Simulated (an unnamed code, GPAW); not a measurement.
**STM contrast on Sc/Cu(100)**

Wanted: filled- and empty-state images of Sc/Cu(100), with its work function.

Program: GPAW 26.7.0 and the unnamed code. Level of theory: unnamed-code plane waves; slab in vacuum with a dipole correction, relaxation; PAW set soft_1, in the first sound run; inputs show where later runs differ. Results are calculated unless marked as measured.

## Step 1: Starting point

The cell holds 18 atoms: 16 Cu and 2 Sc. Its edges and angles: a = 5.105 Å, b = 5.105 Å, c = 24.586 Å, α = 90.0°, β = 90.0°, γ = 90.0°. Vacuum lies along c.

## Step 2: Relaxation

Forces are removed first; all later runs use this geometry. The lowest 12 atoms are held at bulk positions and keep their forces.

File input.yaml:

```yaml
crystal:
  lattice:
    - [5.1053109602, 0.0, 0.0]
    - [0.0, 5.1053109602, 0.0]
    - [0.0, 0.0, 24.586]
  atoms:
    - { symbol: Cu, position: [0.25, 0.25, 0.3253884324] }
    - { symbol: Cu, position: [0.0, 0.0, 0.3988041975] }
    - { symbol: Cu, position: [0.25, 0.25, 0.4722199626] }
    - { symbol: Cu, position: [0.0, 0.0, 0.5456357276] }
    - { symbol: Cu, position: [0.25, 0.75, 0.3253884324] }
    - { symbol: Cu, position: [0.0, 0.5, 0.3988041975] }
    - { symbol: Cu, position: [0.25, 0.75, 0.4722199626] }
    - { symbol: Cu, position: [0.0, 0.5, 0.5456357276] }
    - { symbol: Cu, position: [0.75, 0.25, 0.3253884324] }
    - { symbol: Cu, position: [0.5, 0.0, 0.3988041975] }
    - { symbol: Cu, position: [0.75, 0.25, 0.4722199626] }
    - { symbol: Cu, position: [0.5, 0.0, 0.5456357276] }
    - { symbol: Cu, position: [0.75, 0.75, 0.3253884324] }
    - { symbol: Cu, position: [0.5, 0.5, 0.3988041975] }
    - { symbol: Cu, position: [0.75, 0.75, 0.4722199626] }
    - { symbol: Cu, position: [0.5, 0.5, 0.5456357276] }
    - { symbol: Sc, position: [0.0, 0.0, 0.6746115676] }
    - { symbol: Sc, position: [0.5, 0.5, 0.6746115676] }
kpoints:
  mp_grid: { grid: [6, 6, 1] }
hamiltonian:
  xc: pbe
  pseudopotentials: { kind: paw, paw: { folder: soft_1 } }
scf:
  occupations: { method: fermi_dirac, width: 0.1 }
efield:
  axis: 3
  dipole_correction: true
  ramp_width: 0.05
relax:
  f_tol: 0.02
  max_steps: 60
  constraints: [{ sites: [0, 1, 2, 4, 5, 6, 8, 9, 10, 12, 13, 14] }]
output:
  write_potential: true
  write_density: true
  volumetric_format: npy
```

Launch:

```console
$ dft run input.yaml --threads 4 --pin off --max-ram 8192MiB --backend cpu --events-out ev --progress --plain --runs-dir out
```

Numbers of over 12 decimals in the logs are rounded to 6 here.

Log:

```text
Engine: dft, x86_64-unknown-linux-gnu
Pseudopotentials: kind: paw
Pseudopotential: Cu, paw, valence charge 19, recommended cutoff 420 eV (normal), soft_1/Cu.paw
Pseudopotential: Sc, paw, valence charge 11, recommended cutoff 420 eV (normal), soft_1/Sc.paw
Functional definition: PBE
  parameter kappa = 0.804
  parameter beta = 0.066725
  exchange = pbe_x(kappa = kappa, mu = beta*pi^2/3)
  correlation = pbe_c(beta = beta)
Crystal: 18 atoms, lattice volume = 640.814 Å³
Basis set: ecut = 420 eV, 12459 PW (Γ), exchange–correlation on 72×72×360 points (8 copies of the dense FFT grid, shifted against one another)
Bands: 196, of which v1, the nominal top of the filled ones, is band 163 counted from 1 (162 counted from 0)
Symmetry: 16 space group operations
Space group: P4mm (ITA 99), of the structure as read, at distance tolerance 8.6e-5 Å
k-points: 10 of 36
Non-local potential: Cu, projectors of the file, l = 0: 3, l = 1: 2, l = 2: 3, l = 3: 1
Non-local potential: Sc, projectors of the file, l = 0: 3, l = 1: 2, l = 2: 3, l = 3: 1
PAW form: soft (Blöchl's): semilocal exchange-correlation on the pseudo side does not see the compensation charge
PAW one-centre angular grid: Cu, 590 points (default); XC on 64 Gauss nodes
PAW one-centre angular grid: Sc, 590 points (default); XC on 64 Gauss nodes
Initial density: superposition of atomic densities (neutral atoms: chi_scale 0, normalization atom)
Initial wavefunctions: pseudopotential atomic-orbital guess
Functional: x = pbe(κ = 0.804, μ = 0.219515), c = pbe(β = 0.066725)
SCF iter   1: F=—  HF=-110280.732939 eV  |F-HF|=—  |Δ(HF+E_count)|=         —  Δρ=1.41e-1  dr2=8.32e1  ethr=3.10e-3  p=-0.000 e·Å  D=-3.24e-6 V/Å  ΔV_dip=0.00 eV  dr2_dipole=1.05e0  V_vac-E_F(+/−)=4.44/4.44 eV  ⟨swp⟩=7.9  Hψ=8017  notcnv=0  defer=30
efield: sawtooth ramp at fractional position 0.9750 (placed from the atoms, in the widest stretch of the axis that holds none; the zero of the levels goes with the place), width 0.0500; the density the first Hamiltonian is built on has a dipole p = -0.000 e·Å; the dipole correction subtracts the counter field D = -3.24e-6 V/Å, which shifts the + side's vacuum level by +0.00 eV against the − side's; the planar-averaged density in the ramp window peaks in size at 5.2e-5 e/Å³
preconditioner: auto → LDOS  [metal: Δε(μ)=0.032 eV  Ē_g=6.995 eV  σ=0.100 eV  W_gap=0.08  n_scr=138 (ndim 8)  ℏωp=20.4 eV  f_vac=0.526  D(μ)=14.12/eV (n_scr^D=94)  β→1.0]
SCF iter   2: F=—  HF=-110360.272515 eV  |F-HF|=—  |Δ(HF+E_count)|=    7.95e1  Δρ=2.63e-1  dr2=8.24e2  ethr=3.10e-3  p=0.319 e·Å  D=8.99e-2 V/Å  ΔV_dip=-2.21 eV  dr2_dipole=2.70e2  V_vac-E_F(+/−)=2.62/4.83 eV  ⟨swp⟩=3.9  Hψ=6281  notcnv=0  defer=95  recentre
SCF iter   3: F=—  HF=-110268.332570 eV  |F-HF|=—  |Δ(HF+E_count)|=    9.19e1  Δρ=1.97e-2  dr2=3.39e1  ethr=3.10e-3  p=0.060 e·Å  D=1.71e-2 V/Å  ΔV_dip=-0.42 eV  dr2_dipole=1.46e1  V_vac-E_F(+/−)=4.48/4.90 eV  ⟨swp⟩=4.0  Hψ=5619  notcnv=0  defer=143
SCF iter   4: F=—  HF=-110267.647157 eV  |F-HF|=—  |Δ(HF+E_count)|=   6.85e-1  Δρ=2.22e-2  dr2=2.51e0  ethr=3.10e-3  p=0.111 e·Å  D=3.13e-2 V/Å  ΔV_dip=-0.77 eV  dr2_dipole=2.17e-2  V_vac-E_F(+/−)=3.75/4.52 eV  ⟨swp⟩=2.4  Hψ=2564  notcnv=0  defer=101
SCF iter   5: F=—  HF=-110267.270570 eV  |F-HF|=—  |Δ(HF+E_count)|=   3.77e-1  Δρ=3.89e-3  dr2=1.21e-1  ethr=7.70e-4  p=0.147 e·Å  D=4.16e-2 V/Å  ΔV_dip=-1.02 eV  dr2_dipole=5.48e-4  V_vac-E_F(+/−)=3.58/4.60 eV  ⟨swp⟩=2.0  Hψ=3148  notcnv=0  defer=103
SCF iter   6: F=—  HF=-110267.297066 eV  |F-HF|=—  |Δ(HF+E_count)|=   2.65e-2  Δρ=5.50e-3  dr2=1.94e-1  ethr=3.71e-5  p=0.152 e·Å  D=4.29e-2 V/Å  ΔV_dip=-1.05 eV  dr2_dipole=4.49e-2  V_vac-E_F(+/−)=3.51/4.56 eV  ⟨swp⟩=2.4  Hψ=3551  notcnv=0  defer=103
SCF iter   7: F=—  HF=-110267.286655 eV  |F-HF|=—  |Δ(HF+E_count)|=   1.04e-2  Δρ=2.71e-3  dr2=9.08e-2  ethr=3.71e-5  p=0.165 e·Å  D=4.65e-2 V/Å  ΔV_dip=-1.14 eV  dr2_dipole=2.96e-2  V_vac-E_F(+/−)=3.44/4.59 eV  ⟨swp⟩=2.0  Hψ=2898  notcnv=0  defer=103
SCF iter   8: F=—  HF=-110267.282560 eV  |F-HF|=—  |Δ(HF+E_count)|=   4.10e-3  Δρ=4.93e-4  dr2=1.90e-3  ethr=2.79e-5  p=0.172 e·Å  D=4.84e-2 V/Å  ΔV_dip=-1.19 eV  dr2_dipole=4.69e-4  V_vac-E_F(+/−)=3.38/4.58 eV  ⟨swp⟩=2.0  Hψ=2607  notcnv=0  defer=103
SCF iter   9: F=—  HF=-110267.283485 eV  |F-HF|=—  |Δ(HF+E_count)|=   9.25e-4  Δρ=6.00e-4  dr2=4.41e-3  ethr=5.84e-7  p=0.173 e·Å  D=4.89e-2 V/Å  ΔV_dip=-1.20 eV  dr2_dipole=1.41e-3  V_vac-E_F(+/−)=3.37/4.57 eV  ⟨swp⟩=3.0  Hψ=3466  notcnv=0  defer=103
SCF iter  10: F=—  HF=-110267.283624 eV  |F-HF|=—  |Δ(HF+E_count)|=   1.39e-4  Δρ=4.82e-4  dr2=1.60e-3  ethr=5.84e-7  p=0.173 e·Å  D=4.89e-2 V/Å  ΔV_dip=-1.20 eV  dr2_dipole=2.00e-4  V_vac-E_F(+/−)=3.37/4.57 eV  ⟨swp⟩=2.0  Hψ=2666  notcnv=0  defer=103
SCF iter  11: F=—  HF=-110267.283465 eV  |F-HF|=—  |Δ(HF+E_count)|=   1.59e-4  Δρ=7.53e-5  dr2=8.86e-5  ethr=4.90e-7  p=0.174 e·Å  D=4.92e-2 V/Å  ΔV_dip=-1.21 eV  dr2_dipole=3.89e-5  V_vac-E_F(+/−)=3.36/4.57 eV  ⟨swp⟩=2.0  Hψ=2616  notcnv=0  defer=103
SCF iter  12: F=-110267.283468 eV  HF=-110267.283469 eV  |F-HF|=7.13e-7  |Δ(HF+E_count)|=   3.68e-6  Δρ=2.96e-5  dr2=5.96e-6  ethr=3.07e-9  p=0.175 e·Å  D=4.93e-2 V/Å  ΔV_dip=-1.21 eV  dr2_dipole=1.29e-6  V_vac-E_F(+/−)=3.36/4.57 eV  ⟨swp⟩=9.8  Hψ=15613  notcnv=0
SCF 1 converged in 12 iterations: F = -110267.283468 eV  dr2 = 5.96e-6
  greatest PAW one-centre occupation: 1.000 electrons in one spin orbital (limit 2), on the Cu atom at site 12 (counted from 0), in its partial waves of l = 0
relax step   1: F+E_penalty+E_count = -110267.28346786 eV  Δ(F+E_penalty+E_count) = +0.000e0 eV  max|allowed force component| = 1.048e0 eV/Å  Δτ_max = 0.0000 Å  (12 SCF iters, dr2 threshold 1.00e-5 eV, accepted)
Initial density: handed on by an earlier stage of this run
Initial wavefunctions: those handed on with the density
iter 1 solved again at ethr=8.52e-5 eV; its pass at ethr=3.10e-3 eV (dr2=2.78e-1 eV) is discarded
SCF iter   1: F=—  HF=-110267.772236 eV  |F-HF|=—  |Δ(HF+E_count)|=         —  Δρ=3.76e-3  dr2=2.40e-1  ethr=8.52e-5  p=0.175 e·Å  D=4.93e-2 V/Å  ΔV_dip=-1.21 eV  dr2_dipole=1.91e-2  V_vac-E_F(+/−)=3.37/4.58 eV  ⟨swp⟩=1.6  Hψ=6222  notcnv=0  defer=93
efield: sawtooth ramp at fractional position 0.9750 (handed on by an earlier solve), width 0.0500; the density the first Hamiltonian is built on has a dipole p = 0.175 e·Å; the dipole correction subtracts the counter field D = 4.93e-2 V/Å, which shifts the + side's vacuum level by -1.21 eV against the − side's; the planar-averaged density in the ramp window peaks in size at 4.8e-5 e/Å³
[...]
SCF iter   1: F=—  HF=-110269.227711 eV  |F-HF|=—  |Δ(HF+E_count)|=         —  Δρ=3.32e-4  dr2=1.65e-3  ethr=4.19e-6  p=0.187 e·Å  D=5.29e-2 V/Å  ΔV_dip=-1.30 eV  dr2_dipole=4.90e-4  V_vac-E_F(+/−)=3.21/4.51 eV  ⟨swp⟩=2.2  Hψ=3464  notcnv=0  defer=116
efield: sawtooth ramp at fractional position 0.9750 (handed on by an earlier solve), width 0.0500; the density the first Hamiltonian is built on has a dipole p = 0.187 e·Å; the dipole correction subtracts the counter field D = 5.29e-2 V/Å, which shifts the + side's vacuum level by -1.30 eV against the − side's; the planar-averaged density in the ramp window peaks in size at 3.0e-5 e/Å³
preconditioner: auto → LDOS  [metal: Δε(μ)=0.022 eV  Ē_g=7.688 eV  σ=0.100 eV  W_gap=0.06  n_scr=138 (ndim 8)  ℏωp=20.4 eV  f_vac=0.570  D(μ)=9.10/eV (n_scr^D=48)  β→1.0]
SCF iter   2: F=—  HF=-110269.227523 eV  |F-HF|=—  |Δ(HF+E_count)|=   1.88e-4  Δρ=1.61e-4  dr2=3.08e-4  ethr=5.06e-7  p=0.187 e·Å  D=5.28e-2 V/Å  ΔV_dip=-1.30 eV  dr2_dipole=2.44e-5  V_vac-E_F(+/−)=3.21/4.51 eV  ⟨swp⟩=2.0  Hψ=3728  notcnv=0  defer=116
SCF iter   3: F=—  HF=-110269.227567 eV  |F-HF|=—  |Δ(HF+E_count)|=   4.33e-5  Δρ=3.08e-4  dr2=4.13e-4  ethr=9.44e-8  p=0.187 e·Å  D=5.29e-2 V/Å  ΔV_dip=-1.30 eV  dr2_dipole=3.38e-6  V_vac-E_F(+/−)=3.20/4.50 eV  ⟨swp⟩=2.0  Hψ=3320  notcnv=0  defer=116
SCF iter   4: F=—  HF=-110269.227502 eV  |F-HF|=—  |Δ(HF+E_count)|=   6.47e-5  Δρ=1.05e-4  dr2=4.19e-5  ethr=9.44e-8  p=0.187 e·Å  D=5.29e-2 V/Å  ΔV_dip=-1.30 eV  dr2_dipole=1.14e-6  V_vac-E_F(+/−)=3.20/4.51 eV  ⟨swp⟩=2.0  Hψ=2735  notcnv=0  defer=116
SCF iter   5: F=—  HF=-110269.227687 eV  |F-HF|=—  |Δ(HF+E_count)|=   1.85e-4  Δρ=1.15e-5  dr2=1.38e-6  ethr=1.28e-8  p=0.188 e·Å  D=5.30e-2 V/Å  ΔV_dip=-1.30 eV  dr2_dipole=6.76e-8  V_vac-E_F(+/−)=3.20/4.51 eV  ⟨swp⟩=2.0  Hψ=2772  notcnv=0  defer=116
SCF iter   6: F=—  HF=-110269.227689 eV  |F-HF|=—  |Δ(HF+E_count)|=   1.25e-6  Δρ=1.16e-5  dr2=9.12e-7  ethr=4.23e-10  p=0.188 e·Å  D=5.30e-2 V/Å  ΔV_dip=-1.30 eV  dr2_dipole=1.16e-7  V_vac-E_F(+/−)=3.20/4.51 eV  ⟨swp⟩=2.3  Hψ=3127  notcnv=0  defer=116
SCF iter   7: F=—  HF=-110269.227689 eV  |F-HF|=—  |Δ(HF+E_count)|=   5.37e-7  Δρ=3.71e-6  dr2=1.93e-7  ethr=2.80e-10  p=0.188 e·Å  D=5.30e-2 V/Å  ΔV_dip=-1.30 eV  dr2_dipole=5.76e-8  V_vac-E_F(+/−)=3.20/4.51 eV  ⟨swp⟩=2.2  Hψ=2646  notcnv=0  defer=116
SCF iter   8: F=-110269.227689 eV  HF=-110269.227689 eV  |F-HF|=6.27e-8  |Δ(HF+E_count)|=   6.45e-8  Δρ=4.39e-6  dr2=9.16e-8  ethr=3.07e-11  p=0.188 e·Å  D=5.31e-2 V/Å  ΔV_dip=-1.30 eV  dr2_dipole=9.08e-9  V_vac-E_F(+/−)=3.20/4.51 eV  ⟨swp⟩=9.4  Hψ=12677  notcnv=0
SCF 9 converged in 8 iterations: F = -110269.227689 eV  dr2 = 9.16e-8
relax step   9: F+E_penalty+E_count = -110269.22768908 eV  Δ(F+E_penalty+E_count) = -1.114e-4 eV  max|allowed force component| = 6.491e-3 eV/Å  Δτ_max = 0.0061 Å  (8 SCF iters, accepted)
NSCF: frozen V_eff on 10 k-points
the band table was solved once a step of the walk had ended and its energy, with any forces and stress, was formed, with the checks that follow a solve (8491 applications of the Hamiltonian). They found nothing against the state; the energy, forces and stress were not computed again (output.eigenvalues in the input reference)
WARN: The output density's exchange-correlation potential varies sharply where the density is thin. Do not read a vacuum level from v_tot or v_xc, or from such a field of the output density. On a cell that repeats whose density bears no net charge and no dipole along the vacuum's axis use v_es (v_loc + v_h of the components); under efield.dipole_correction with no amplitude use v_es + v_field, which holds any externa [...]
SCF converged after 8 iterations
Free energy (F): -110269.227689 eV
Harris-Foulkes:  -110269.227689 eV  (|F-HF|=6.27e-8)
Internal energy: -110268.918743 eV  (E = F + TS)
E sigma→0 (E₀):  -110269.073216 eV
Entropy (-TS):   -0.308946 eV (-17.164 meV/atom)
Fermi energy:    3.238631 eV
Dipole field:    D = 0.053126 V/Å  (p = 0.188137 e·Å, saw-weighted, corrected)
Work function:   Φ+ = 3.2007 eV   Φ− = 4.5068 eV
Levels:          The Fermi level and band energies are counted from a zero that moves with the ramp; work functions are not
--- Per-component energies (eV) ---
  E_band       = -10314.469458
  E_kinetic    = 4585.497986
  E_local      = -742601.509076  (includes V_loc(G=0)·N_el)
  E_nonlocal   = 14548.572015
  E_hartree    = 363498.368709
  E_xc         = -1260.314532
  E_vxc        = -1615.527048  (∫ρ·V_xc dr)
  E_paw        = -31042.528925  (= ΣΔE_a)
  E_vpaw       = -12248.667321  (= ΣTr[D̂ρ^β])
  E_aug_tail   = 0.016276  (compensation charges beyond the density's cutoff)
  E_efield     = 0.004997  (sawtooth field / dipole correction)
  E_vefield    = 20.603079  (∫n·V_field dr)
  E_ewald      = 282002.973806
  E_smearing   = -0.308946  (= −TS)
  E_closure    = 0.000000  (closes the sum)
  Σ components = -110269.227689   (vs F -110269.227689, Δ=0.00e0)
--- Forces (eV/Å), atoms counted from 1 ---
  atom   1  Cu     0.00000000    -0.00000000     0.12134591
  atom   2  Cu    -0.00000000     0.00000000    -0.16363755
  atom   3  Cu     0.00000000    -0.00000000     0.04803328
  atom   4  Cu    -0.00000000     0.00000000    -0.00649084
  atom   5  Cu     0.00000000    -0.00000000     0.12134591
  atom   6  Cu    -0.00000000    -0.00000000    -0.16930924
  atom   7  Cu     0.00000000    -0.00000000     0.04803328
  atom   8  Cu     0.00000000    -0.00000000     0.00169348
  atom   9  Cu     0.00000000    -0.00000000     0.12134591
  atom  10  Cu    -0.00000000    -0.00000000    -0.16930924
  atom  11  Cu     0.00000000    -0.00000000     0.04803328
  atom  12  Cu     0.00000000    -0.00000000     0.00169348
  atom  13  Cu     0.00000000     0.00000000     0.12134591
  atom  14  Cu    -0.00000000     0.00000000    -0.16363755
  atom  15  Cu     0.00000000    -0.00000000     0.04803328
  atom  16  Cu    -0.00000000     0.00000000    -0.00649084
  atom  17  Sc    -0.00000000    -0.00000000    -0.00092557
  atom  18  Sc    -0.00000000    -0.00000000    -0.00092557
  max |Σ_I F_I| component: 1.77e-4 eV/Å
--- Band table (eV; the first three rows and the last of 10) ---
  k-point 0: bands = [... 159 lower, 2.5137, 2.9855, 2.9855, 3.0652, 3.0663, 3.2011, 3.2117, 3.4227, ... 29 higher]
  k-point 1: bands = [... 159 lower, 2.7339, 2.7920, 3.1362, 3.1491, 3.2262, 3.4691, 3.4922, 3.5322, ... 29 higher]
  k-point 2: bands = [... 159 lower, 2.8823, 3.1100, 3.3097, 3.4048, 3.6361, 3.6387, 3.7412, 3.7627, ... 29 higher]
  k-point 9: bands = [... 159 lower, 1.8276, 2.6320, 2.6320, 2.8094, 2.8094, 3.4339, 3.4339, 3.5247, ... 29 higher]
--- Relaxed structure (9 steps of the walk, 9 accepted, 0 SCFs on fresh bases) ---
  F+E_penalty+E_count = -110269.22768908 eV   max|allowed force component| = 6.491e-3 eV/Å
  atoms:
    - { symbol: Cu, position: [0.25, 0.25, 0.325388] }
    - { symbol: Cu, position: [0.0, 0.0, 0.398804] }
    - { symbol: Cu, position: [0.25, 0.25, 0.472220] }
    - { symbol: Cu, position: [-6.4784223288278755e-18, 0, 0.538712] }
    - { symbol: Cu, position: [0.25, 0.75, 0.325388] }
    - { symbol: Cu, position: [0.0, 0.5, 0.398804] }
    - { symbol: Cu, position: [0.25, 0.75, 0.472220] }
    - { symbol: Cu, position: [2.7215662318728598e-17, 0.5, 0.574723] }
    - { symbol: Cu, position: [0.75, 0.25, 0.325388] }
    - { symbol: Cu, position: [0.5, 0.0, 0.398804] }
    - { symbol: Cu, position: [0.75, 0.25, 0.472220] }
    - { symbol: Cu, position: [0.5, 0, 0.574723] }
    - { symbol: Cu, position: [0.75, 0.75, 0.325388] }
    - { symbol: Cu, position: [0.5, 0.5, 0.398804] }
    - { symbol: Cu, position: [0.75, 0.75, 0.472220] }
    - { symbol: Cu, position: [0.5, 0.5, 0.538712] }
    - { symbol: Sc, position: [-3.5964305397809123e-17, 0, 0.636174] }
    - { symbol: Sc, position: [0.5, 0.5, 0.636174] }
```

Run time: 2.7 min. Hardware: 4 threads of Intel Xeon 6975P-C (Granite Rapids), shared host; peak memory 3.1 GiB.

Step by step:

```
step  energy less that of the first step (eV)  largest force component (eV/Å)
   1                                   0.0000                          1.0477
   2                                  -0.4648                          1.0991
   3                                  -0.9558                          0.9922
   4                                  -1.3495                          0.6388
   5                                  -1.6530                          0.4202
   6                                  -1.8883                          0.2094
   7                                  -1.9353                          0.1883
   8                                  -1.9441                          0.0203
   9                                  -1.9442                          0.0065
```

The run keeps the 16 symmetry operations that it works with, so distortions that break them were not tested.

The atoms that moved most (Å):

```
atom     dx     dy      dz  length
Sc18  0.000  0.000  -0.945   0.945
Sc17  0.000  0.000  -0.945   0.945
 Cu8  0.000  0.000   0.715   0.715
Cu12  0.000  0.000   0.715   0.715
Cu16  0.000  0.000  -0.170   0.170
 Cu4  0.000  0.000  -0.170   0.170
```

Final coordinates:

```
Cu Sc
1.0
     5.10531    0.00000    0.00000
     0.00000    5.10531    0.00000
     0.00000    0.00000   24.58600
Cu Sc
16 2
Direct
  0.25000 0.25000 0.32539
  0.00000 0.00000 0.39880
  0.25000 0.25000 0.47222
  0.00000 0.00000 0.53871
  0.25000 0.75000 0.32539
  0.00000 0.50000 0.39880
  0.25000 0.75000 0.47222
  0.00000 0.50000 0.57472
  0.75000 0.25000 0.32539
  0.50000 0.00000 0.39880
  0.75000 0.25000 0.47222
  0.50000 0.00000 0.57472
  0.75000 0.75000 0.32539
  0.50000 0.50000 0.39880
  0.75000 0.75000 0.47222
  0.50000 0.50000 0.53871
  0.00000 0.00000 0.63617
  0.50000 0.50000 0.63617
```

This step gave:

```yaml
free_energy: -110269.2277 eV
smearing_term_ts: 0.3089 eV
symmetry_operations: 16
upper_work_function: 3.201 eV
lower_work_function: 4.507 eV
dipole_along_the_normal: 0.1881 e·Å
dipole_field: 0.05313 V/Å
vacuum_level_above: 6.439 eV
vacuum_level_below: 7.745 eV
```

The electrostatic potential energy of an electron (with the applied field's), less the Fermi level, planar mean oscillates, so the rows of the table below give means over windows of 1 Å about each position, cut where the curve ends. Its maxima inside the range that stand out by 2 % of the span (Å: eV): 0.7: 4.51, 8.9: -1.92, 10.7: -2.12, 12.6: -2.23, 14.9: -3.80. Its minima: 8.1: -16.5, 9.8: -16.9, 11.6: -16.9, 13.7: -9.84, 15.7: -8.38.

The electrostatic potential energy of an electron (with the applied field's), less the Fermi level, planar mean by z; means over each step:

z (Å), electrostatic potential energy of an electron (with the applied field's), less the Fermi level, planar mean (eV) and a bar from the least value:
```
        0        4.1 #############################
        1        4.5 ##############################
        2        4.5 ##############################
        3        4.5 ##############################
        4        4.5 ##############################
        5        4.5 ##############################
        6        4.2 ##############################
        7        0.3 #######################
        8      -13.5 
        9       -5.9 #############
       10      -12.9 #
       11       -7.6 ##########
       12      -10.6 #####
       13       -6.0 ############
       14       -8.6 ########
       15       -5.4 ##############
       16       -5.9 #############
       17        1.1 ########################
       18        2.8 ###########################
       19        3.1 ############################
       20        3.2 ############################
       21        3.2 ############################
       22        3.2 ############################
       23        3.2 ############################
       24        3.3 ############################
```

The valence density, planar mean oscillates, so the rows of the table below give means over windows of 1.64 Å about each position, cut where the curve ends. Its maxima inside the range that stand out by 2 % of the span (Å: e/Å³): 8.1: 4.12, 9.8: 4.22, 11.6: 4.25, 13.2: 2.22, 14.1: 2.18, 15.6: 0.767. Its minima: 8.9: 0.307, 10.7: 0.313, 12.4: 0.302, 13.7: 1.02, 14.9: 0.278.

The valence density, planar mean by z; means over each step:

```
z (Å)  valence density, planar mean (e/Å³)
 4.10                               1.2e-4
 5.74                              0.00775
 7.38                                 1.33
 9.02                                 1.41
10.66                                 1.38
12.30                                 1.50
13.94                                 1.47
15.58                                0.490
17.22                               0.0321
18.86                              0.00175
20.50                               8.1e-5
```

The relaxation lowered the energy of the cell by 1.94 eV.

(Part 1 of 3 ends here.)

[Logs are printed without paths, hosts, clocks, repeated set-up lines and the standing remarks that a program may print on its own settings, such as how far it seeks lower states.]

[Hosts, paths, dates, database ids (printed as entryN), source tags and the programs' standing remarks are cut or masked in the printed files.]
